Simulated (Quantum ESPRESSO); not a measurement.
# The (110) face of zinc-blende SiC (30-atom slab): surface electronic structure, part 3 of 5

Wanted: the bands by layer, the work function or ionisation potential, and valence spectra of the (110) face of zinc-blende SiC (30-atom slab).

Quantum ESPRESSO 7.5; DFT, PBEsol, plane waves, ultrasoft GBRV pseudopotentials, scalar-relativistic.

So far, gap on the k-mesh (eV): step 3 (self-consistent run) 0.277.

**5. Projected DOS and spectra**

projwfc.x splits the states by atom and shell, which the spectra need, since each shell has its own cross section.

File projwfc.in:

```
&projwfc
  prefix = 'pes'
  outdir = './tmp'
  filpdos = 'pes'
  ngauss = 0
  degauss = 0.00882
  DeltaE = 0.05
  Emin = -25.48
  Emax = 16.52
/
```

Command:

```
$ OMP_NUM_THREADS=1 mpirun -n 4 projwfc.x -in projwfc.in > projwfc.out
```

Log:

```text
[banner, memory and clock lines left out]
Program PROJWFC v.7.5 starts

          URL

     ./tmp/pes.save/

     IMPORTANT: XC functional enforced from input :
     Exchange-correlation= PBESOL
                           (   1   4  10   8   0   0   0)
     Any further DFT definition will be discarded
     Please, verify this is what you really want

     negative rho (up, down):  1.301E-03 0.000E+00

     Gaussian broadening (read from input): ngauss,degauss=   0    0.008820

     Calling projwave ....
     one sub-group per band group will be used

     linear algebra parallelized on   4 procs

  Problem Sizes
  natomwfc =          120
  nx       =           60
  nbnd     =           82
  nkstot   =           20
  npwx     =         3594
  nkb      =          390

     Atomic states used for projection
     (read from pseudopotential files):

     state #   1: atom   1 (C  ), wfc  1 (l=0 m= 1)
     state #   2: atom   1 (C  ), wfc  2 (l=1 m= 1)
     state #   3: atom   1 (C  ), wfc  2 (l=1 m= 2)
     state #   4: atom   1 (C  ), wfc  2 (l=1 m= 3)
     state #   5: atom   2 (Si ), wfc  1 (l=0 m= 1)
     state #   6: atom   2 (Si ), wfc  2 (l=1 m= 1)
     state #   7: atom   2 (Si ), wfc  2 (l=1 m= 2)
     state #   8: atom   2 (Si ), wfc  2 (l=1 m= 3)
     state #   9: atom   3 (Si ), wfc  1 (l=0 m= 1)
     state #  10: atom   3 (Si ), wfc  2 (l=1 m= 1)
     state #  11: atom   3 (Si ), wfc  2 (l=1 m= 2)
     state #  12: atom   3 (Si ), wfc  2 (l=1 m= 3)
     state #  13: atom   4 (C  ), wfc  1 (l=0 m= 1)
     state #  14: atom   4 (C  ), wfc  2 (l=1 m= 1)
     state #  15: atom   4 (C  ), wfc  2 (l=1 m= 2)
     state #  16: atom   4 (C  ), wfc  2 (l=1 m= 3)
     state #  17: atom   5 (Si ), wfc  1 (l=0 m= 1)
     state #  18: atom   5 (Si ), wfc  2 (l=1 m= 1)
     state #  19: atom   5 (Si ), wfc  2 (l=1 m= 2)
     state #  20: atom   5 (Si ), wfc  2 (l=1 m= 3)
     state #  21: atom   6 (C  ), wfc  1 (l=0 m= 1)
     state #  22: atom   6 (C  ), wfc  2 (l=1 m= 1)
     state #  23: atom   6 (C  ), wfc  2 (l=1 m= 2)
     state #  24: atom   6 (C  ), wfc  2 (l=1 m= 3)
     state #  25: atom   7 (Si ), wfc  1 (l=0 m= 1)
     state #  26: atom   7 (Si ), wfc  2 (l=1 m= 1)
     state #  27: atom   7 (Si ), wfc  2 (l=1 m= 2)
     state #  28: atom   7 (Si ), wfc  2 (l=1 m= 3)
     state #  29: atom   8 (C  ), wfc  1 (l=0 m= 1)
     state #  30: atom   8 (C  ), wfc  2 (l=1 m= 1)
     state #  31: atom   8 (C  ), wfc  2 (l=1 m= 2)
     state #  32: atom   8 (C  ), wfc  2 (l=1 m= 3)
[...]
state # 105: atom  27 (Si ), wfc  1 (l=0 m= 1)
     state # 106: atom  27 (Si ), wfc  2 (l=1 m= 1)
     state # 107: atom  27 (Si ), wfc  2 (l=1 m= 2)
     state # 108: atom  27 (Si ), wfc  2 (l=1 m= 3)
     state # 109: atom  28 (C  ), wfc  1 (l=0 m= 1)
     state # 110: atom  28 (C  ), wfc  2 (l=1 m= 1)
     state # 111: atom  28 (C  ), wfc  2 (l=1 m= 2)
     state # 112: atom  28 (C  ), wfc  2 (l=1 m= 3)
     state # 113: atom  29 (Si ), wfc  1 (l=0 m= 1)
     state # 114: atom  29 (Si ), wfc  2 (l=1 m= 1)
     state # 115: atom  29 (Si ), wfc  2 (l=1 m= 2)
     state # 116: atom  29 (Si ), wfc  2 (l=1 m= 3)
     state # 117: atom  30 (C  ), wfc  1 (l=0 m= 1)
     state # 118: atom  30 (C  ), wfc  2 (l=1 m= 1)
     state # 119: atom  30 (C  ), wfc  2 (l=1 m= 2)
     state # 120: atom  30 (C  ), wfc  2 (l=1 m= 3)

 k =   0.0000000000  0.0000000000  0.0000000000
==== e(   1) =   -11.49289 eV ====
     psi = 0.068*[#  57]+0.065*[#  49]+0.065*[#  65]+0.057*[#  41]+0.057*[#  73]
          +0.056*[#  61]+0.054*[#  53]+0.054*[#  69]+0.047*[#  45]+0.047*[#  77]
          +0.046*[#  33]+0.046*[#  81]+0.037*[#  37]+0.037*[#  85]+0.032*[#  25]
          +0.032*[#  89]+0.027*[#  29]+0.027*[#  93]+0.020*[#  17]+0.020*[#  97]
          +0.015*[#  21]+0.015*[# 101]+0.009*[#   9]+0.009*[# 105]+0.008*[#  13]
          +0.008*[# 109]+0.004*[#   5]+0.004*[# 113]+0.003*[#   1]+0.003*[# 117]
          +0.002*[#   6]+0.002*[# 114]+0.002*[#  10]+0.002*[#  18]+0.002*[#  98]
          +0.002*[# 106]+0.002*[#  26]+0.002*[#  90]+0.001*[#  34]+0.001*[#  82]

    |psi|^2 = 0.997
==== e(   2) =   -11.33367 eV ====
     psi = 0.059*[#  25]+0.059*[#  89]+0.052*[#  29]+0.052*[#  93]+0.051*[#  33]
          +0.051*[#  81]+0.051*[#  17]+0.051*[#  97]+0.044*[#  37]+0.044*[#  85]
          +0.042*[#  21]+0.042*[# 101]+0.031*[#   9]+0.031*[# 105]+0.030*[#  41]
          +0.030*[#  73]+0.028*[#  13]+0.028*[# 109]+0.027*[#  45]+0.027*[#  77]
          +0.016*[#   5]+0.016*[# 113]+0.011*[#  58]+0.010*[#   1]+0.010*[# 117]
          +0.009*[#  50]+0.009*[#  66]+0.009*[#  49]+0.009*[#  65]+0.008*[#  53]
          +0.008*[#  69]+0.006*[#   6]+0.006*[# 114]+0.005*[#  42]+0.005*[#  74]
          +0.004*[#  10]+0.004*[# 106]+0.003*[#  62]+0.003*[#   2]+0.003*[# 118]
          +0.002*[#  54]+0.002*[#  70]+0.001*[#  34]+0.001*[#  82]+0.001*[#  46]
          +0.001*[#  78]+0.001*[#  18]+0.001*[#  98]
    |psi|^2 = 0.997
==== e(   3) =   -11.08695 eV ====
     psi = 0.051*[#  17]+0.051*[#  97]+0.049*[#   9]+0.049*[# 105]+0.049*[#  57]
          +0.047*[#  13]+0.047*[# 109]+0.046*[#  61]+0.045*[#  21]+0.045*[# 101]
[...]
+0.001*[#  18]+0.001*[#  54]+0.001*[#  70]+0.001*[#  98]
    |psi|^2 = 0.997
==== e(   4) =   -10.75480 eV ====
     psi = 0.052*[#  13]+0.052*[# 109]+0.049*[#   9]+0.049*[# 105]+0.045*[#  45]
[...]
+0.003*[#  86]
    |psi|^2 = 0.997
==== e(   5) =   -10.31466 eV ====
     psi = 0.047*[#  61]+0.044*[#  37]+0.044*[#  85]+0.041*[#  13]+0.041*[# 109]
[...]
+0.001*[#  97]
    |psi|^2 = 0.997
==== e(   6) =    -9.75971 eV ====
     psi = 0.050*[#  29]+0.050*[#  93]+0.041*[#  53]+0.041*[#  69]+0.037*[#  58]
[...]
+0.002*[#  54]+0.002*[#  70]+0.001*[#   6]+0.001*[# 114]
    |psi|^2 = 0.996
==== e(   7) =    -9.10156 eV ====
     psi = 0.052*[#  61]+0.045*[#  45]+0.045*[#  77]+0.037*[#  50]+0.037*[#  66]
[...]
+0.001*[#  46]+0.001*[#  78]+0.001*[#  28]+0.001*[#  92]
    |psi|^2 = 0.996
==== e(   8) =    -8.37963 eV ====
     psi = 0.054*[#  53]+0.054*[#  69]+0.054*[#  37]+0.054*[#  85]+0.050*[#  21]
[...]
+0.001*[#  13]+0.001*[# 105]+0.001*[# 109]
    |psi|^2 = 0.996
==== e(   9) =    -7.67705 eV ====
     psi = 0.058*[#  61]+0.053*[#   1]+0.053*[# 117]+0.048*[#  21]+0.048*[# 101]
[...]
|psi|^2 = 0.996
==== e(  10) =    -7.08064 eV ====
     psi = 0.060*[#  29]+0.060*[#  93]+0.060*[#   1]+0.060*[# 117]+0.051*[#  53]
[...]
+0.002*[#  46]+0.002*[#  78]+0.001*[#  26]
    |psi|^2 = 0.995
[...]
|psi|^2 = 0.997
[...]
+0.001*[#  70]
[...]
+0.001*[#  28]+0.001*[#  92]+0.001*[#  52]+0.001*[#  68]
[...]
+0.001*[# 101]
[...]
+0.001*[# 101]
[...]
+0.001*[#  94]
[...]
+0.003*[# 104]+0.003*[# 117]+0.001*[#  33]+0.001*[#  81]
[...]
+0.002*[#  96]+0.001*[#  48]+0.001*[#  80]
[...]
+0.001*[#  85]+0.001*[#  97]+0.001*[#   1]+0.001*[# 117]
[...]
+0.002*[#  20]+0.002*[# 100]+0.002*[#  28]+0.002*[#  92]
[...]
+0.001*[#  97]
[...]
+0.002*[#  89]+0.002*[#  49]+0.002*[#  65]
[...]
+0.001*[#  92]
[...]
+0.001*[#  97]+0.001*[# 116]+0.001*[# 102]
[...]
+0.002*[#  13]+0.002*[# 109]
[...]
+0.001*[#  81]+0.001*[# 105]
[...]
+0.001*[#  52]+0.001*[#  68]
[...]
+0.009*[#  71]+0.005*[#  51]+0.005*[#  67]
[...]
+0.001*[# 100]
[...]
+0.008*[#  75]
[...]
+0.005*[#  95]+0.003*[#  27]+0.003*[#  91]
[...]
+0.002*[#  85]
[...]
+0.003*[#  75]+0.001*[#  23]+0.001*[# 103]
[...]
+0.002*[#  49]+0.002*[#  65]+0.002*[#  41]+0.002*[#  73]
[...]
+0.005*[#  87]+0.002*[#  35]+0.002*[#  83]
[...]
+0.001*[#  21]+0.001*[# 101]
[...]
+0.002*[#  67]
[...]
+0.001*[#  49]+0.001*[#  65]+0.001*[#  93]+0.001*[# 109]
[...]
+0.001*[#  31]+0.001*[#  95]
[...]
+0.001*[#  18]
[...]
+0.004*[#  83]+0.002*[#  55]+0.002*[#  71]
[...]
+0.001*[#  73]+0.001*[#  12]+0.001*[# 108]
[...]
+0.007*[#  43]+0.007*[#  75]+0.006*[#  35]+0.006*[#  83]
[...]
+0.001*[#  78]
[...]
+0.002*[# 115]
[...]
+0.001*[#  83]
[...]
+0.001*[#  67]
[...]
+0.003*[#  27]+0.003*[#  91]+0.002*[#  19]+0.002*[#  99]
[...]
+0.001*[#  86]+0.001*[#  14]+0.001*[# 110]
[...]
+0.001*[#  86]+0.001*[# 112]
[...]
+0.001*[#  80]
[...]
+0.001*[#  24]+0.001*[# 104]
[...]
+0.001*[#  90]+0.001*[# 100]+0.001*[# 104]+0.001*[#  62]
[...]
+0.002*[#   2]+0.002*[#  30]+0.002*[#  94]+0.002*[# 118]
[...]
+0.001*[# 120]
[...]
+0.001*[# 120]+0.001*[#   1]+0.001*[# 117]
[...]
+0.001*[#  44]+0.001*[#  76]
[...]
+0.001*[# 117]
[...]
+0.001*[#  61]+0.001*[#  18]+0.001*[#  98]
[...]
+0.001*[#  32]+0.001*[#  40]+0.001*[#  88]+0.001*[#  96]
[...]
+0.001*[#  98]+0.001*[# 102]
[...]
+0.001*[#  72]+0.001*[# 112]
[...]
+0.003*[#  80]+0.002*[#  33]+0.002*[#  81]
[...]
+0.001*[#  44]+0.001*[#  76]
[...]
k =   0.0000000000  0.1178510939  0.0000000000
[...]
+0.001*[#  56]+0.001*[#  72]
[...]
+0.001*[#  48]+0.001*[#  80]
[...]
+0.001*[#   4]+0.001*[#  17]+0.001*[#  97]+0.001*[# 120]
[...]
+0.001*[#  54]+0.001*[#  70]+0.001*[#   4]+0.001*[# 120]
[...]
+0.001*[#  24]+0.001*[# 104]+0.001*[# 114]
[...]
+0.001*[#  65]+0.001*[# 108]+0.001*[#  64]
[...]
+0.001*[#  16]+0.001*[# 112]+0.001*[#   8]+0.001*[# 116]
[...]
+0.001*[# 114]+0.001*[#  10]+0.001*[# 106]
[...]
+0.001*[#  72]+0.001*[#  78]+0.001*[#  90]+0.001*[# 104]
[...]
+0.001*[#  73]+0.001*[#  81]+0.001*[# 106]
[...]
+0.002*[# 118]
[...]
+0.001*[# 101]+0.001*[#   6]+0.001*[# 114]
[...]
==== e
[... cut ...]
[...]
+0.001*[# 109]
[...]
+0.001*[#  35]+0.001*[#  83]
[...]
+0.002*[#  41]+0.002*[#  73]
[...]
+0.001*[#  43]+0.001*[#  75]+0.001*[#  17]+0.001*[#  97]
[...]
+0.002*[# 105]+0.001*[#  12]+0.001*[# 108]
[...]
+0.002*[#  29]+0.002*[#  93]+0.001*[#  17]
[...]
+0.001*[#  33]+0.001*[#  46]+0.001*[#  78]+0.001*[#  81]
[...]
+0.001*[#  85]
[...]
+0.001*[#   1]+0.001*[#  10]+0.001*[# 106]+0.001*[# 117]
[...]
+0.001*[# 114]
[...]
+0.004*[#  28]+0.004*[#  92]+0.002*[#  35]+0.002*[#  83]
[...]
+0.001*[#  91]+0.001*[# 113]+0.001*[#  11]+0.001*[# 107]
[...]
+0.001*[#  83]+0.001*[#  56]+0.001*[#  72]
[...]
+0.001*[#  10]+0.001*[# 106]
    |psi|^2 = 0.961
==== e(  61) =     5.77457 eV ====
     psi = 0.245*[#   6]+0.245*[# 114]+0.086*[#   8]+0.086*[# 116]+0.030*[#  16]
[...]
|psi|^2 = 0.964
==== e(  62) =     5.77922 eV ====
     psi = 0.245*[#   6]+0.245*[# 114]+0.086*[#   8]+0.086*[# 116]+0.030*[#  16]
[...]
+0.001*[#  46]+0.001*[#  78]
    |psi|^2 = 0.964
==== e(  63) =     7.67221 eV ====
     psi = 0.058*[#  34]+0.058*[#  82]+0.048*[#  32]+0.048*[#  96]+0.046*[#  27]
[...]
+0.002*[#  71]+0.002*[#  94]+0.002*[#   8]+0.002*[# 116]
    |psi|^2 = 0.797
==== e(  64) =     7.71400 eV ====
     psi = 0.075*[#  64]+0.061*[#  48]+0.061*[#  80]+0.057*[#  50]+0.057*[#  66]
[...]
+0.001*[# 110]+0.001*[# 114]
    |psi|^2 = 0.804
==== e(  65) =     7.73003 eV ====
     psi = 0.097*[#  58]+0.088*[#  56]+0.088*[#  72]+0.073*[#  51]+0.073*[#  67]
[...]
+0.001*[#  44]+0.001*[#  76]
    |psi|^2 = 0.800
==== e(  66) =     7.77186 eV ====
     psi = 0.063*[#  42]+0.063*[#  74]+0.057*[#  35]+0.057*[#  83]+0.057*[#  40]
[...]
+0.002*[#   4]+0.002*[# 120]
    |psi|^2 = 0.793
==== e(  67) =     7.78899 eV ====
     psi = 0.067*[#  18]+0.067*[#  98]+0.041*[#  59]+0.037*[#  27]+0.037*[#  91]
[...]
+0.027*[#  93]+0.025*[#  32]+0.025*[#  96]+0.025*[#  16]+0.025*[# 112]
          +0.017*[#  13]+0.017*[# 109]+0.015*[#  33]+0.015*[#  46]+0.015*[#  78]
          +0.015*[#  81]+0.013*[#  11]+0.013*[# 107]+0.012*[#  34]+0.012*[#  82]
          +0.009*[#   5]+0.009*[# 113]+0.008*[#   6]+0.008*[# 114]+0.006*[#   3]
          +0.006*[#   8]+0.006*[# 116]+0.006*[# 119]+0.005*[#  49]+0.005*[#  65]
          +0.004*[#  36]+0.004*[#  84]+0.003*[#  17]+0.003*[#  97]+0.003*[#  39]
          +0.003*[#  87]+0.002*[#  20]+0.002*[#  43]+0.002*[#  75]+0.002*[# 100]
          +0.002*[#  45]+0.002*[#  77]+0.001*[#  55]+0.001*[#  71]+0.001*[#  14]
          +0.001*[#  52]+0.001*[#  68]+0.001*[# 110]
    |psi|^2 = 0.792
==== e(  68) =     7.99682 eV ====
     psi = 0.083*[#  26]+0.083*[#  90]+0.045*[#  19]+0.045*[#  99]+0.039*[#  24]
          +0.039*[# 104]+0.038*[#  58]+0.036*[#  35]+0.036*[#
```

The job ended after 5.9 s (4 MPI ranks of Arm Neoverse V1, shared host).

This step gave:

| Property | Result |
| --- | --- |
| zero of energy | valence-band maximum |
| gap from the DOS mesh | 0.277 eV |
| share of occupied states in no projected shell | 0.0093 of the occupied states in the window |

The DOS has structure finer than the step of the table below, so its rows give means over 1 eV, whole bins alone (the curve runs from -16.2 to 5.19 eV). Peaks (eV: height): total -7.6: 15.5, -3.5: 18.2, -2.6: 19, -1.7: 15.4; C 2p -7.6: 7.84, -3.5: 11.3, -2.6: 12.9, -1.7: 11.8; Si 3p -11.4: 3.87, -3.5: 5.56, -2.7: 5.2, 4.6: 4.40; C 2s -13.3: 2.40, -11.4: 6.06, -10.8: 4.62, -7.3: 1.47; Si 3s -13.3: 1.49, -12.4: 1.75, -7.6: 4.50, 5.1: 2.22.

DOS against E, zero at the valence-band maximum; means over each step; values in states/eV/cell:

| E (eV) | total | C 2p | Si 3p | C 2s | Si 3s |
| --- | --- | --- | --- | --- | --- |
| -15 | 2.61 | 0.163 | 0.559 | 0.966 | 0.913 |
| -14 | 4.23 | 0.367 | 1.16 | 1.55 | 1.14 |
| -13 | 6.12 | 0.540 | 1.76 | 2.45 | 1.35 |
| -12 | 8.63 | 0.582 | 2.52 | 4.01 | 1.48 |
| -11 | 7.82 | 0.301 | 2.71 | 4.20 | 0.576 |
| -10 | 0.147 | 0.00241 | 0.0561 | 0.0860 | 0.00178 |
| -9 | 1.33 | 0.643 | 0.398 | 0.0433 | 0.240 |
| -8 | 9.62 | 4.87 | 1.72 | 0.455 | 2.53 |
| -7 | 8.36 | 4.06 | 1.53 | 0.940 | 1.76 |
| -6 | 7.40 | 3.86 | 2.00 | 0.753 | 0.737 |
| -5 | 10.4 | 5.76 | 3.17 | 0.609 | 0.733 |
| -4 | 13.6 | 8.12 | 4.16 | 0.541 | 0.668 |
| -3 | 15.8 | 10.4 | 4.55 | 0.334 | 0.414 |
| -2 | 14.6 | 10.6 | 3.28 | 0.207 | 0.213 |
| -1 | 5.83 | 4.67 | 0.850 | 0.103 | 0.0524 |
| 0 | 3.17 | 2.55 | 0.292 | 0.187 | 0.0201 |
| 1 | 1.17 | 0.202 | 0.664 | 0.161 | 0.0388 |
| 2 | 4.38 | 0.727 | 2.38 | 0.554 | 0.277 |
| 3 | 5.17 | 0.860 | 2.30 | 0.758 | 0.360 |
| 4 | 8.28 | 1.81 | 3.11 | 0.773 | 0.703 |

Sums over each group's atoms; a table of it gives point samples, which can step over narrow peaks. Table of DOS of the group by E, zero at the valence-band maximum; 7 of 20 lines; values in states/eV:

| E (eV) | other layers: C 2p | other layers: Si 3p | other layers: C 2s | other layers: Si 3s | middle: C 2p | layer 2: C 2p | layer 3: C 2p |
| --- | --- | --- | --- | --- | --- | --- | --- |
| -16 | 6.2e-4 | 0.00239 | 0.0393 | 0.0477 | 4.8e-5 | 5.8e-5 | 6.2e-5 |
| -15 | 0.149 | 0.525 | 0.880 | 0.821 | 0.0164 | 0.00803 | 0.0116 |
| -14 | 0.310 | 0.993 | 1.34 | 0.973 | 0.0316 | 0.0268 | 0.0320 |
| -13 | 0.323 | 1.05 | 1.38 | 0.745 | 0.0304 | 0.0279 | 0.0274 |
| -12 | 0.427 | 1.85 | 2.99 | 1.13 | 0.0321 | 0.0481 | 0.0302 |
| -11 | 0.180 | 1.97 | 3.09 | 0.353 | 0.0107 | 0.0214 | 0.0191 |
| -10 | 0 | 7.4e-5 | 1.1e-4 | 0 | 0 | 0 | 0 |
| -9 | 0.253 | 0.159 | 0.00889 | 0.0920 | 0.0302 | 0.0145 | 0.0208 |
| -8 | 4.08 | 1.53 | 0.313 | 1.99 | 0.425 | 0.292 | 0.316 |
| -7 | 2.50 | 0.999 | 0.653 | 0.976 | 0.231 | 0.425 | 0.281 |
| -6 | 3.03 | 1.57 | 0.584 | 0.543 | 0.330 | 0.285 | 0.239 |
| -5 | 4.25 | 2.28 | 0.473 | 0.563 | 0.422 | 0.506 | 0.383 |
| -4 | 6.00 | 3.10 | 0.400 | 0.512 | 0.650 | 0.603 | 0.526 |
| -3 | 6.40 | 2.86 | 0.185 | 0.240 | 0.646 | 0.669 | 0.587 |
| -2 | 7.61 | 2.35 | 0.135 | 0.139 | 0.742 | 0.612 | 0.825 |
| -1 | 3.30 | 0.485 | 0.0354 | 0.0181 | 0.455 | 0.139 | 0.183 |
| 0 | 0.849 | 0.0701 | 0.0846 | 0.00609 | 0.00106 | 0.0806 | 0.0869 |
| 1 | 0.0823 | 0.289 | 0.126 | 0.00800 | 4.0e-4 | 0.0155 | 0.00310 |
| 2 | 0.446 | 1.66 | 0.582 | 0.157 | 0.0288 | 0.0575 | 0.0334 |
| 3 | 0.774 | 2.18 | 0.756 | 0.335 | 0.0742 | 0.0885 | 0.0477 |
| 4 | 1.05 | 1.83 | 0.452 | 0.466 | 0.106 | 0.0740 | 0.0871 |
| 5 | 1.47 | 2.93 | 0.936 | 1.49 | 0.143 | 0.112 | 0.172 |

This run's widths, added to any smearing of the DOS itself: Gaussian 0.1 eV, Lorentzian 0.2 eV plus 0.05 an eV of depth. Table of intensity by binding energy, zero at the valence-band maximum; values in % of the maximum within 13 eV:

| binding energy (eV) | 21.2 eV | 100 eV | 1253.6 eV | 1486.7 eV | 5950 eV |
| --- | --- | --- | --- | --- | --- |
| -1 | 2.50 | 2.99 | 1.27 | 1.24 | 0.920 |
| 0 | 28.2 | 36.4 | 6.70 | 6.30 | 3.62 |
| 1 | 40.3 | 33.5 | 9.16 | 8.56 | 4.71 |
| 2 | 88.8 | 82.8 | 26.0 | 24.4 | 13.7 |
| 3 | 85.5 | 90.4 | 35.8 | 34.1 | 21.4 |
| 4 | 71.8 | 83.0 | 45.8 | 44.7 | 32.9 |
| 5 | 52.1 | 65.8 | 44.6 | 44.1 | 35.2 |
| 6 | 37.1 | 52.1 | 43.6 | 43.8 | 37.4 |
| 7 | 38.3 | 60.0 | 65.4 | 67.1 | 65.1 |
| 8 | 37.8 | 52.7 | 70.7 | 73.4 | 76.4 |
| 9 | 9.16 | 16.9 | 20.1 | 20.5 | 19.2 |
| 10 | 3.79 | 20.4 | 21.1 | 21.0 | 16.0 |
| 11 | 7.31 | 76.9 | 81.2 | 80.2 | 57.5 |
| 12 | - | 80.8 | 99.7 | 99.9 | 79.7 |
| 13 | - | 56.2 | 76.4 | 77.1 | 65.2 |
| 14 | - | 39.5 | 57.6 | 58.5 | 51.8 |
| 15 | - | 24.0 | 38.9 | 39.8 | 36.7 |
| 16 | - | 8.65 | 14.7 | 15.1 | 14.1 |

Maxima picked by a test of local sharpness, so broad peaks and shoulders can be missing; peaks within 0.45 eV of a curve's cut are left out. Valence peaks, by row:

| photon energy (eV) | binding energy (eV) | height (% of the maximum within 13 eV) | main shell | its share (%) |
| --- | --- | --- | --- | --- |
| 21.2 | 7.484 | 49.69 | C 2p | 92.14 |
| 21.2 | 3.434 | 86.24 | C 2p | 96.39 |
| 21.2 | 2.584 | 100 | C 2p | 97.37 |
| 21.2 | 0.3341 | 65.72 | C 2p | 97.94 |
| 100 | 11.43 | 85.23 | C 2s | 72.09 |
| 100 | 7.434 | 72.92 | C 2p | 41.8 |
| 100 | 3.484 | 93.69 | C 2p | 59.67 |
| 100 | 2.634 | 100 | C 2p | 66.29 |
| 100 | 0.3341 | 80.25 | C 2p | 78.67 |
| 1254 | 11.88 | 100 | C 2s | 59.09 |
| 1254 | 7.534 | 93.23 | Si 3s | 75.19 |
| 1254 | 5.534 | 45.2 | Si 3s | 46.99 |
| 1254 | 4.834 | 45.57 | Si 3s | 45.24 |
| 1254 | 4.084 | 46.2 | Si 3s | 40.63 |
| 1254 | 3.584 | 45.24 | Si 3p | 37.99 |
| 1254 | 2.684 | 37.03 | Si 3p | 45.25 |
| 1254 | 0.3341 | 12.61 | C 2s | 48.03 |
| 1487 | 11.93 | 100 | C 2s | 57.31 |
| 1487 | 7.534 | 96.75 | Si 3s | 77.53 |
| 1487 | 5.584 | 44.98 | Si 3s | 50.68 |
| 1487 | 4.834 | 45.06 | Si 3s | 48.92 |
| 1487 | 4.084 | 45.2 | Si 3s | 44.42 |
| 1487 | 3.634 | 43.72 | Si 3s | 40.09 |
| 1487 | 2.684 | 35.11 | Si 3p | 42.56 |
| 1487 | 0.3341 | 11.76 | C 2s | 49.5 |
| 5950 | 12.13 | 79.95 | Si 3s | 54.57 |
| 5950 | 7.584 | 100 | Si 3s | 89.76 |
| 5950 | 4.884 | 35.79 | Si 3s | 73.14 |
| 5950 | 4.134 | 33.79 | Si 3s | 70.95 |
| 5950 | 0.3841 | 6.441 | C 2s | 49.68 |

[end of part 3 of 5]

[Logs are printed without paths, hosts, clocks, repeated set-up lines and the standing remarks that a program may print on its own settings, such as how far it seeks lower states.]

[Hosts, paths, dates, database ids (printed as entryN), source tags and the programs' standing remarks are cut or masked in the printed files.]

[Maps of the electrostatic potential energy from the unnamed code leave out the sawtooth potential of an applied field or a dipole correction, so their vacuum need not be flat; work functions include it.]
